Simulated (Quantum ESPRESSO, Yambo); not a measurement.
# Quasiparticle gap of MoSeS (2H monolayer (Janus)) in Yambo, part 2 of 3

Wanted: ground state, empty states, screening and self-energy for MoSeS (2H monolayer (Janus)).

Quantum ESPRESSO 7.5 and Yambo 5.3.0; PBE and many-body steps on it, plane waves. Known limits of the many-body steps: not at the basis limit; no spin-orbit coupling.

So far. Step 2 (Ground state): The gap is indirect, with the least direct gap 0.006 eV higher. Step 3 (Bands along the symmetry lines): The gap is 1.560 eV, as in the run before at this level.

## (4) Empty states on the mesh, 9×9×1 mesh, 306 bands

Level of this step: DFT, PBE, plane waves, norm-conserving pseudopotentials (Quantum ESPRESSO).

The sums over transitions need many empty states on a uniform mesh; this step solves for them.

Input file pw.in:

```
&control
  calculation = 'nscf'
  prefix = 'x'
  outdir = 'o'
  pseudo_dir = 'pseudo'
/
&system
  ibrav = 0
  nat = 3
  ntyp = 3
  ecutwfc = 104.0
  nbnd = 306
  force_symmorphic = .true.
/
&electrons
  conv_thr = 1e-9
  electron_maxstep = 80
  diago_full_acc = .true.
  diago_thr_init = 5e-6
/
ATOMIC_SPECIES
  Mo 95.95 Mo.upf
  S 32.06 S.upf
  Se 78.971 Se.upf
CELL_PARAMETERS angstrom
  3.2520935078 0.0000000001 0.0000000000
  -1.6260467539 2.8163955932 0.0000000000
  0.0000000000 0.0000000000 16.0000000000
ATOMIC_POSITIONS crystal
  Mo 0.3333333333 0.6666666667 0.5036921170
  S 0.6666666667 0.3333333333 0.5991880264
  Se 0.6666666667 0.3333333333 0.3971198566
K_POINTS automatic
  9 9 1 0 0 0
```

Command:

```sh
$ OMP_NUM_THREADS=1 mpirun -n 8 pw.x -nk 4 -in pw.in > pw.out
```

The program printed:

```text
[banner, memory and clock lines left out]
Program PWSCF v.7.5 starts

     Atomic positions and unit cell read from directory:
     o/x.save/

     Message from routine setup:
     using ibrav=0 with symmetry is DISCOURAGED, use correct ibrav instead

     bravais-lattice index     =            0
     lattice parameter (alat)  =       6.1456  a.u.
     unit-cell volume          =     988.9476 (a.u.)^3
     number of atoms/cell      =            3
     number of atomic types    =            3
     number of electrons       =        44.00
     number of Kohn-Sham states=          306
     kinetic-energy cutoff     =     104.0000  Ry
     charge density cutoff     =     416.0000  Ry
     Exchange-correlation= PBE
                           (   1   4   3   4   0   0   0)

     celldm(1)=   6.145566  celldm(2)=   0.000000  celldm(3)=   0.000000
     celldm(4)=   0.000000  celldm(5)=   0.000000  celldm(6)=   0.000000

     crystal axes: (cart. coord. in units of alat)
               a(1) = (   1.000000   0.000000   0.000000 )
               a(2) = (  -0.500000   0.866025   0.000000 )
               a(3) = (   0.000000   0.000000   4.919908 )

     reciprocal axes: (cart. coord. in units 2 pi/alat)
               b(1) = (  1.000000  0.577350 -0.000000 )
               b(2) = ( -0.000000  1.154701  0.000000 )
               b(3) = (  0.000000 -0.000000  0.203256 )
     Pseudo is Norm-conserving + core correction, Zval = 14.0
     Generated using ONCVPSP code by D. R. Hamann
     Using radial grid of 1640 points,  6 beta functions with:
     Pseudo is Norm-conserving + core correction, Zval =  6.0
     Generated using ONCVPSP code by D. R. Hamann
     Using radial grid of 1146 points,  6 beta functions with:
     Pseudo is Norm-conserving + core correction, Zval = 24.0
     Generated using ONCVPSP code by D. R. Hamann
     Using radial grid of 1214 points,  6 beta functions with:
     Mo               14.00    95.95000     Mo( 1.00)
     S                 6.00    32.06000     S ( 1.00)
     Se               24.00    78.97100     Se( 1.00)

      6 Sym. Ops. (no inversion) found

   Cartesian axes

     site n.     atom                  positions (alat units)
         1        Mo     tau(   1) = (  -0.0000000   0.5773503   2.4781187  )
         2        S      tau(   2) = (   0.5000000   0.2886751   2.9479498  )
         3        Se     tau(   3) = (   0.5000000   0.2886751   1.9537931  )

     number of k points=    12
                       cart. coord. in units 2pi/alat
        k(    1) = (   0.0000000   0.0000000   0.0000000), wk =   0.0246914
        k(    2) = (  -0.0000000   0.1283001   0.0000000), wk =   0.1481481
        k(    3) = (  -0.0000000   0.2566001   0.0000000), wk =   0.1481481
[...]
k(   11) = (   0.2222222   0.5132002   0.0000000), wk =   0.2962963
        k(   12) = (   0.3333333   0.5773503   0.0000000), wk =   0.0493827

     Dense  grid:   141473 G-vectors     FFT dimensions: (  40,  40, 200)

     The potential is recalculated from file :
     o/x.save/charge-density

     Starting wfcs are   27 randomized atomic wfcs +  279 random wfcs

     Band Structure Calculation

     End of band structure calculation

          k = 0.0000 0.0000 0.0000 ( 17583 PWs)   bands (ev):

  -206.5832-146.0844-146.0844-146.0278 -59.6953 -46.2792 -46.2792 -46.2296
   -46.2296 -46.2122 -33.8360 -33.6494 -33.6494 -13.0256 -11.7428  -4.2915
    -1.3014  -1.3014  -0.7309  -0.0411  -0.0411   1.1497   3.9510   3.9510
     4.2748   4.2748   5.7383   6.5017   6.9868   7.8419   9.5346   9.9790
[...]
[... 27 further rows ...]
[...]
86.2428  86.7387

          k =-0.0000 0.1283 0.0000 ( 17639 PWs)   bands (ev):

  -206.5832-146.0844-146.0844-146.0278 -59.6920 -46.2792 -46.2786 -46.2298
[...]
[... 27 further rows ...]
[...]
86.9516  87.1450

          k =-0.0000 0.2566 0.0000 ( 17651 PWs)   bands (ev):

  -206.5832-146.0844-146.0844-146.0278 -59.6838 -46.2791 -46.2771 -46.2303
[...]
29.4004  29.5364  29.8944  30.0090  30.1573  30.4067  31.0230  31.2171
     [... 27 further rows ...]
    85.8726  86.0898  86.1345  86.6731  86.7387  87.0638  87.3874  87.4646
    87.8764  88.0838

          k =-0.0000 0.3849 0.0000 ( 17715 PWs)   bands (ev):

     [... further k-points ...]

     highest occupied, lowest unoccupied level (ev):     1.1497    2.7094

     XML data file, pseudopotentials, collected wavefunctions
```

Elapsed: 2 min, on 8 MPI ranks of Arm Neoverse V2, shared host; peak memory 2.3 GiB; 15 min of CPU time.

This step gave:

```
gap                                                           : 1.560 eV
k of the valence top                                          : 0, 0, 0
k of the conduction bottom                                    : 0.3333, 0.3333, 0
least direct gap                                              : 1.566 eV
k points computed                                             : 12
lowest point of the top converged band, above the valence top : 85.5890 eV
```

On this mesh the gap is 1.560 eV.

## (5) Conversion and set-up

This step: Yambo 5.3.0; conversion and set-up on PBE, plane waves, norm-conserving pseudopotentials.

The states are converted to the many-body program's format and the q mesh is built.

Command:

```sh
$ (cd o/x.save; p2y > p2y.log; mv SAVE ../..); yambo > setup.log
```

The program printed:

```text
 Yambo, version 5.3.0

 [02] CORE Variables Setup
 =========================

  [02.01] Unit cells
  ==================

  Cell kind             :  HCP
  Atoms in the cell     :  Mo  S  Se
  number of Mo atoms    :  1
  number of S  atoms    :  1
  number of Se atoms    :  1

  List of atomic masses
  Mass of Mo    :  95.95000
  Mass of S     :  32.06000
  Mass of Se    :  78.97100

  List of atomic coordinates    : [cc]
  Mo1       : -0.30728E-09   3.5481       15.229      order 1
  S1       :   3.07278   1.77407  18.11682  order 2
  Se1       :   3.07278   1.77407  12.00716  order 3

  Alat factors          :   6.14557   5.32222  30.23562 [a.u.]
  Direct lattice volume :  988.9476 [a.u.]
  Direct lattice vectors:  A[ 1 ]  A[ 2 ]  A[ 3 ]
   A[ 1 ]:   1.0000      0.35506E-10   0.0000      [iru]
    6.1456      0.18897E-09   0.0000      [cc]
   A[ 2 ]: -0.500000  1.000000  0.000000  [iru]
  -3.072783  5.322216  0.000000  [cc]
   A[ 3 ]:  0.000000  0.000000  1.000000  [iru]
    0.00000   0.00000  30.23562  [cc]

  Recip. lattice volume :  0.250822 [a.u.]
  Recip. lattice vectors:  B[ 1 ]  B[ 2 ]  B[ 3 ]
   B[ 1 ]:  1.000000  0.500000  0.000000  [iku]
   1.022393  0.590279 -0.000000  [cc]
   B[ 2 ]: -0.35506E-10   1.0000       0.0000      [iku]
  -0.36301E-10   1.1806       0.0000      [cc]
   B[ 3 ]:  0.000000  0.000000  1.000000  [iku]
   0.000000 -0.000000  0.207807  [cc]

  [02.02] Symmetries
  ==================

  Inversion symmetry    : yes
  Spatial inversion     : no
  Inversion index       :   7
  K-space Time-reversal : yes
  Magnetic symmetries   : no
  Time-reversal derived K-space symmetries:   7  12
  Group table correct   : yes
  Symmetries units      :  [cc]

   [S  1]:   1.0000     -0.17280E-26   0.0000     -0.29032E-17   1.0000       0.0000       0.0000       0.0000       1.0000
   [S  2]: -0.500000  0.866025  0.000000 -0.866025 -0.500000  0.000000  0.000000  0.000000  1.000000
   [S  3]: -0.500000 -0.866025  0.000000  0.866025 -0.500000  0.000000  0.000000  0.000000  1.000000
   [S  4]:  -1.0000     -0.61499E-10   0.0000     -0.16398E-15   1.0000       0.0000       0.0000       0.0000       1.0000
   [S  5]:  0.500000  0.866025  0.000000  0.866025 -0.500000  0.000000  0.000000  0.000000  1.000000
   [S  6]:  0.500000 -0.866025  0.000000 -0.866025 -0.500000  0.000000  0.000000  0.000000  1.000000
   [S* 7]:  -1.0000      0.17280E-26  -0.0000      0.29032E-17  -1.0000      -0.0000      -0.0000      -0.0000      -1.0000
   [S* 8]:  0.500000 -0.866025 -0.000000  0.866025  0.500000 -0.000000 -0.000000 -0.000000 -1.000000
   [S* 9]:  0.500000  0.866025 -0.000000 -0.866025  0.500000 -0.000000 -0.000000 -0.000000 -1.000000
   [S*10]:   1.0000      0.61499E-10  -0.0000      0.16398E-15  -1.0000      -0.0000      -0.0000      -0.0000      -1.0000
   [S*11]: -0.500000 -0.866025 -0.000000 -0.866025  0.500000 -0.000000 -0.000000 -0.000000 -1.000000
[...]
WF components:  17639
  K [ 3]         [rlu]: -0.68093E-27  0.22222       0.0000
         WF components:  17651
[...]
K [ 8]         [rlu]:  0.111111  0.333333  0.000000
[...]
K [ 9]         [rlu]:  0.111111  0.444444  0.000000
[...]
K [10]         [rlu]:  0.222222  0.222222  0.000000
[...]
K [11]         [rlu]:  0.222222  0.333333  0.000000
         WF components:  17748
  K [12]         [rlu]:  0.333333  0.333333  0.000000
         WF components:  17754

  [02.05] Energies & Occupations
  ==============================

  [X] === General ===
  [X] Electronic Temperature                        :  0.000000  0.000000 [eV K]
  [X] Bosonic    Temperature                        :  0.000000  0.000000 [eV K]
  [X] Finite Temperature mode                       : no
  [X] El. density                                   :  0.30025E+24 [cm-3]
  [X] Fermi Level                                   :  1.149714 [eV]

  [X] === Gaps and Widths ===
  [X] Conduction Band Min                           :  1.559725 [eV]
  [X] Valence Band Max                              :  0.000000 [eV]
  [X] Filled Bands                                  :  22
  [X] Empty Bands                                   :   23  306
  [X] Direct Gap                                    :  1.565663 [eV]
  [X] Direct Gap localized at k                     :  12
  [X] Indirect Gap                                  :  1.559725 [eV]
  [X] Indirect Gap between kpts                     :   1  12
  [X] Last valence band width                       :  0.883112 [eV]
  [X] 1st conduction band width                     :  1.241595 [eV]

  E @ K [ 1]:  [eV]
  -207.7329 -147.2341 -147.2341 -147.1775  -60.8450  -47.4289  -47.4289  -47.3793
[...]
occ @ K [ 1]
[...]
E @ K [ 2]:  [eV]
[...]
occ @ K [ 2]
[...]
E @ K [ 3]:  [eV]
[...]
occ @ K [ 3]
[...]
E @ K [ 8]:  [eV]
[...]
occ @ K [ 8]
[...]
E @ K [ 9]:  [eV]
[...]
occ @ K [ 9]
[...]
E @ K [10]:  [eV]
[...]
occ @ K [10]
[...]
E @ K [11]:  [eV]
[...]
occ @ K [11]
[...]
E @ K [12]:  [eV]
[...]
occ @ K [12]
[...]
0.000000  0.000000  0.000000  0.000000  0.000000  0.000000  0.000000  0.000000
   0.000000  0.000000  0.000000  0.000000  0.000000  0.000000  0.000000  0.000000

 [03] Transferred momenta grid and indexing
 ==========================================

 IBZ Q-points                                      :  12
 BZ  Q-points                                      :   81

 K/Q-points units:
 rlu = crystal or reduced units; cc = cartesian coordinates; iku = interal k-units

 Q [ 1]         [rlu]:  0.000000  0.000000  0.000000
 Q [ 2]         [rlu]: -0.37248E-18  0.11111       0.0000
 Q [ 3]         [rlu]: -0.74497E-18  0.22222       0.0000
[...]
Q [ 8]         [rlu]:  0.111111  0.333333  0.000000
 Q [ 9]         [rlu]:  0.111111  0.444444  0.000000
 Q [10]         [rlu]:  0.222222  0.222222  0.000000
 Q [11]         [rlu]:  0.222222  0.333333  0.000000
 Q [12]         [rlu]:  0.333333  0.333333  0.000000

  [03.01] X indexes
  =================

   [03.01.01] Sigma indexes
   ========================

 [06] Game Over & Game summary
```

(Part 2 of 3 ends here.)

[Paths, hosts, dates, memory and timing lines, banners, echoed tables and standing remarks are left out of the program output.]

[Logs are printed without paths, hosts, clocks, repeated set-up lines and the standing remarks that a program may print on its own settings, such as how far it seeks lower states.]

[Runs of the session that timed out or met a known fault of the program may be left out.]

[Hosts, paths, dates, database ids (printed as entryN), source tags and the programs' standing remarks are cut or masked in the printed files.]
